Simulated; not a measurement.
# The MXene Nb2C1: bands and core levels, part 5 of 5

Aim: core-level components, unfolded bands and work function of the MXene Nb2C1.

DFT, PBE, plane-wave PAW, default files, scalar-relativistic (the session's first sound run).

So far, work function, upper face (eV): 4.53 in steps 2, 3, 4, 5 and 8.

## 9. Other settings

This step: DFT, PBE, plane-wave PAW, default files, scalar-relativistic; changed: scf.occupations.method = "cold", scf.occupations.width = 0.005, scf.eigensolver.kind = "davidson", basis.precision = "f64".

Some settings are changed to see whether the read-outs move.

Contents of input.yaml:

```yaml
crystal:
  lattice:
    - [6.2368488777, 0.0, 0.0]
    - [-3.1184244388, 5.4012695676, 0.0]
    - [0.0, 0.0, 17.4]
  atoms:
    - { symbol: Nb, position: [0.3333333333, 0.6666666667, 0.5681783911] }
    - { symbol: Nb, position: [0.3333333333, 0.1666666667, 0.5681783911] }
    - { symbol: Nb, position: [0.8333333333, 0.6666666667, 0.5681783911] }
    - { symbol: Nb, position: [0.8333333333, 0.1666666667, 0.5681783911] }
    - { symbol: C, position: [0.1666666667, 0.3333333333, 0.5] }
    - { symbol: C, position: [0.1666666667, 0.8333333333, 0.5] }
    - { symbol: C, position: [0.6666666667, 0.3333333333, 0.5] }
    - { symbol: C, position: [0.6666666667, 0.8333333333, 0.5] }
    - { symbol: Nb, position: [0.0, 0.0, 0.4318216089] }
    - { symbol: Nb, position: [0.0, 0.5, 0.4318216089] }
    - { symbol: Nb, position: [0.5, 0.0, 0.4318216089] }
    - { symbol: Nb, position: [0.5, 0.5, 0.4318216089] }
kpoints:
  mp_grid: { grid: [6, 6, 1] }
scf:
  occupations: { method: cold, width: 0.005 }
  n_extra_bands: 12
  eigensolver: { kind: davidson }
hamiltonian:
  xc: pbe
  pseudopotentials: { kind: paw }
output:
  forces: true
  write_potential: true
  volumetric_format: []
  dos:
    projected: true
    de: 0.05
    e_range: [-30, 12]
    method: { smearing: { sigma: 0.15, scheme: gaussian } }
basis:
  precision: f64
```

Run with:

```
> dft run input.yaml --threads 4 --pin off --max-ram 14336MiB --backend cpu --events-out ev --progress --plain --runs-dir out
```

Numbers of over 12 decimals in the logs are rounded to 6 here.

Log:

```text
[...]
Crystal: 12 atoms, lattice volume = 586.152 Å³
Basis set: ecut = 420 eV, 11471 PW (Γ), exchange–correlation on 90×90×240 points (8 copies of the dense FFT grid, shifted against one another)
Bands: 72, of which v1, the nominal top of the filled ones, is band 60 counted from 1 (59 counted from 0)
Symmetry: 48 space group operations
[...]
k-points: 7 of 36
[...]
SCF iter   1: F=—  HF=-37418.201005 eV  |F-HF|=—  |Δ(HF+E_count)|=         —  Δρ=4.61e-3  dr2=1.23e-1  ethr=1.77e-3  ⟨swp⟩=5.6  Hψ=2094  notcnv=0
[...]
SCF iter  10: F=-37418.189152 eV  HF=-37418.189152 eV  |F-HF|=3.49e-9  |Δ(HF+E_count)|=   1.15e-7  S|Δr|=    0.00e0  Δρ=1.22e-6  dr2=1.29e-8  ethr=1.75e-10  ⟨swp⟩=4.0  Hψ=1106  notcnv=0
the search or the solves at the SCF's close seem to have found levels that the self-consistency loop had missed (the run counts 1). By its estimate they hold under 1e-12 electrons; where the run keeps them, the occupations were computed again with them
SCF 1 converged in 10 iterations: F = -37418.189152 eV  dr2 = 1.29e-8
  Residual-converged pass: ⟨swp⟩=10.7  Hψ=3076  notcnv=0  max |occ|·‖R‖ = 9.7e-9 eV (tolerance 1.0e-8 eV)  dr2=1.12e-8  dr2_onsite=2.77e-10  max |Δocc| = 2.1e-9
[...]
SCF converged after 10 iterations
Stability not checked: this state was not tested for a lower state beside it, because cold or Methfessel-Paxton smearing, or corrected tetrahedra, fill the levels in a way that the test cannot read (fill_not_monotonic; see scf.lower_state_search)
Free energy (F): -37418.189152 eV
[...]
Internal energy: -37418.188618 eV  (E = F + TS)
E sigma→0 (E₀):  -37418.188974 eV
Entropy (-TS):   -0.000535 eV (-0.045 meV/atom)
Fermi energy:    1.932090 eV
[...]
--- Forces (eV/Å), atoms counted from 1 ---
  atom   1  Nb    -0.00000000     0.00000000    -0.01018482
  atom   2  Nb    -0.00000000     0.00000000    -0.01018482
  atom   3  Nb    -0.00000000     0.00000000    -0.01018482
  atom   4  Nb    -0.00000000     0.00000000    -0.01018482
  atom   5  C      0.00000000    -0.00000000     0.00000000
  atom   6  C      0.00000000    -0.00000000    -0.00000000
  atom   7  C      0.00000000    -0.00000000     0.00000000
  atom   8  C     -0.00000000    -0.00000000    -0.00000000
  atom   9  Nb     0.00000000    -0.00000000     0.01018482
  atom  10  Nb     0.00000000    -0.00000000     0.01018482
  atom  11  Nb     0.00000000    -0.00000000     0.01018482
  atom  12  Nb     0.00000000    -0.00000000     0.01018482
  max |Σ_I F_I| component: 8.10e-18 eV/Å
--- Band table (eV; the first three rows and the last of 7) ---
  k-point 0: bands = [... 56 lower, 2.1370, 2.1370, 2.1370, 2.1518, 2.1518, 2.1518, 3.2345, 3.2345, ... 8 higher]
  k-point 1: bands = [... 56 lower, 1.8204, 1.9185, 1.9326, 1.9326, 1.9892, 1.9892, 3.0299, 3.1712, ... 8 higher]
  k-point 2: bands = [... 56 lower, 1.3573, 1.5124, 1.6254, 1.6254, 2.0129, 2.1326, 2.7054, 2.7054, ... 8 higher]
  k-point 6: bands = [... 56 lower, 1.0692, 1.6622, 1.6622, 1.6622, 1.7782, 1.7782, 1.7782, 2.4036, ... 8 higher]
```

Wall time 10 s (4 threads of Arm Neoverse V1, shared host); peak memory 1.3 GiB.

Numbers from this step:

```
free energy                                    : -37418.1892 eV
energy at zero smearing                        : -37418.1890 eV
smearing term TS                               : 5.35e-4 eV
Fermi energy                                   : 1.932 eV
share of occupied states in no projected shell : 0.0124 of the occupied states in the window
DOS at the Fermi level                         : 11.15 states/eV/cell
work function, upper face                      : 4.513 eV
work function, lower face                      : 4.513 eV
```

The DOS has structure finer than the step of the table below, so its rows give means over 1 eV, whole bins alone (the curve runs from -13.6 to 1.38 eV). Peaks (eV: height): total -11.0: 17.0, -4.1: 24.5, -0.4: 17.6, 1.3: 12.8; Nb 4d -4.0: 11.2, -0.4: 13.4, 0.6: 8.49, 1.3: 11.2; C 2p -5.3: 5.25, -4.0: 12.5; Nb 5s -11.2: 1.63, -5.3: 1.37, -0.7: 3.14; C 2s -11.0: 9.69.

* holds the states left over by the projection beside any projected weight of its own. The DOS by E, zero at the Fermi level; means over each step; values in states/eV/cell:

```
E (eV)    total   Nb 4d     C 2p    Nb 5s     C 2s  Nb 5p*
   -13        0       0        0        0        0       0
   -12    0.853  0.0558  0.00269    0.314    0.443  0.0373
   -11     7.15    2.01   0.0177    0.787     4.01   0.331
   -10   5.3e-5  2.0e-5        0        0   3.0e-5  2.4e-6
    -9        0       0        0        0        0       0
    -8        0       0        0        0        0       0
    -7  0.00130  5.2e-4   4.8e-4   3.0e-4        0  4.9e-6
    -6     3.61    1.45     1.55    0.516  0.00184  0.0850
    -5     8.28    3.41     3.85    0.774   0.0165   0.232
    -4     12.1    5.51     6.14    0.162  0.00335   0.295
    -3     2.02    1.94   0.0361  0.00903  0.00701  0.0265
    -2     4.57    4.33    0.118   0.0449  0.00830  0.0620
    -1     10.4    7.97    0.157     1.80    0.192   0.327
     0     11.7    9.07    0.439     1.40    0.278   0.524
```

Side by side:

```
                               quantity  this run  base run  difference
         work function, upper face (eV)    4.5129    4.5316     -0.0187
         work function, lower face (eV)    4.5129    4.5316     -0.0187
DOS at the Fermi level (states/eV/cell)    11.148    11.143     0.00440
```

The work function move by 0.02 eV at most against the base run, so this change doesn't matter for them.

## 10. What came out

| Item | Value |
| --- | --- |
| work function | 4.53 eV |
| Nb 4d centre of the filled part above −10 eV, from the plotted curve, layer 1 | -2.40 eV |
| Nb 4d centre of the filled part above −10 eV, from the plotted curve, layer 3 | -2.40 eV |

What this shows: The Fermi level of the MXene Nb2C1 lies 4.53 eV below the vacuum. At 21.2 eV the valence spectrum has its highest listed peaks within 10.8 eV at 0.5 eV (Nb 4d), 1.6 eV (Nb 4d), 2.1 eV (Nb 4d), 4.1 eV (Nb 4d) and 5.3 eV (Nb 4d). At 1486.7 eV the valence spectrum has its highest listed peaks within 13 eV at 0.5 eV (Nb 4d), 1.6 eV (Nb 4d), 2.1 eV (Nb 4d), 4.1 eV (Nb 4d) and 11.1 eV (C 2s). The shell named is the one with most of the intensity, cross sections included, not always the one with most states there. In the main run, from 1486.7 eV towards hard X-rays the Nb 5s share grows by 41 points, as its cross section falls more slowly with photon energy than those of the shells it gains on. With spin-orbit coupling on, the work function stays within 0.02 eV.

[Logs are printed without paths, hosts, clocks, repeated set-up lines and the standing remarks that a program may print on its own settings, such as how far it seeks lower states.]

[Hosts, paths, dates, database ids (printed as entryN), source tags and the programs' standing remarks are cut or masked in the printed files.]

[Maps of the electrostatic potential energy from the program leave out the sawtooth potential of an applied field or a dipole correction, so their vacuum need not be flat; work functions include it.]
